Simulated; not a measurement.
Entries from a set of simulations; values are calculated unless marked as measured.

### Al55 Mackay icosahedron (55 atoms): cheaper and dearer calculations compared

The cell holds 55 atoms: 55 Al. Its edges and angles: a = 21.744 Å, b = 21.744 Å, c = 21.744 Å, α = 90.0°, β = 90.0°, γ = 90.0°. It derives from Al. Mackay icosahedron of 55 atoms at a = 4.05 A, 12 A of vacuum; every coordinate displaced by a Gaussian of 0.05 A. Vacuum lies along a, b and c.

- method: Kohn-Sham DFT, PBE, PAW (set soft_2), plane waves (and 1 further level or step)
- program: unnamed code
- settings of one run: cutoff 420 eV, 1×1×1 k-mesh, Fermi-Dirac occupations, smearing width 0.1 eV
- cost: 6 runs, 7.9 min in all on 4 threads of Arm Neoverse V1, shared host (the runs of this entry)
- notes: The program’s warnings: xc potential rough in thin density. The geometry was built by rule, was displaced at random and isn’t relaxed at this level: its force components are 0.28 eV/Å r.m.s. The main run has no spin polarisation, so any moments at edges, vacancies or dangling bonds can’t form in it. The electron count is odd and the run has no spin polarisation, so levels at the top are partly filled by construction.
- free energy per atom: -536.8508 eV/atom
- r.m.s. force component: 0.283 eV/Å
- wall time of the 6 DFT runs: 7.9 min

Tightening the reference moves its forces by 0.084 % with a cutoff of 500 eV, within the tolerance. Scf.algorithm = "density_mixing" had no effect here: forces stay within 0.002 meV/Å and the energy within 0.002 meV/atom.

[Hosts, paths, dates, database ids (printed as entryN), source tags and the programs' standing remarks are cut or masked in the printed files.]
